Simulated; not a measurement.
Entries from a set of simulations; values are calculated unless marked as measured. Some values are withheld and marked by numbers in brackets.

### Structural relaxation of random alloy of the zinc-blende GaAs-InAs line, x = 0.25 (64 atoms)

The cell holds 64 atoms: 24 Ga, 32 As and 8 In. Its edges and angles: a = 11.843 Å, b = 11.785 Å, c = 11.756 Å, α = 89.4°, β = 89.8°, γ = 90.3°. It derives from GaAs (zinc-blende GaAs-InAs) and InAs, repeated 2×2×2. zinc-blende GaAs-InAs: 64 atoms, 8 of 32 Ga sites given to In at random, cell and internal coordinates interpolated linearly between the end members (Vegard's rule), displaced by a Gaussian of 0.02 Å. Lattice constants are starting values near those of PBE; then relaxed.

* method: Kohn-Sham DFT, PBE, PAW (set soft_2), plane waves (and 3 further levels or steps)
* program: unnamed code
* settings of one run: cutoff 420 eV, 1×1×1 k-mesh, Fermi-Dirac occupations, smearing width 0.025 eV, threads 4, repeats 1×1×1, PAW set soft 2
* cost: 7 runs, 38 min in all on 4 threads of Arm Neoverse V1, shared host (the runs of this entry)
* notes: One k-point samples the zone, so gaps and level spacings can miss the band edges. 3 levels are partly filled by over 2 % (at Γ alone), and the list of levels jumps by 0.69 eV between +0.86 and +1.55 eV: the Fermi level sits among few, sparse states, as at a band edge, among defect levels or in a metal whose levels bunch into shells on a coarse mesh. The host structure and its lattice constant were typed by rule, without a check against the phase diagram. Only the Γ point is sampled in the main run, in a cell whose shortest periodic width is 12 Å, which is coarse for a cell with partly filled levels.
* energy change in the relaxation: -40.45 meV/atom
* r.m.s. displacement: 0.109 Å
* largest displacement: 0.213 Å
* free energy per atom: -4546.6582 eV/atom
* density: 5.05 g/cm³
* pressure: 0.002634 GPa
* r.m.s. force component: [1]
* wall time of the 7 DFT runs: 38 min

Fill in the bracketed values.

[1] r.m.s. force component (InGa3As4 (random alloy of the zinc-blende GaAs-InAs line, x = 0.25)): 0.0096 eV/Å. Relaxation lowers the energy by 40.4 meV/atom and moves atoms by 0.11 Å r.m.s.; the r.m.s. force component goes from 0.48 to 0.0096 eV/Å. Displacements are taken in the final cell, so they leave out its strain. By the final cutoffs no bond was broken or made.

[Hosts, paths, dates, database ids (printed as entryN), source tags and the programs' standing remarks are cut or masked in the printed files.]
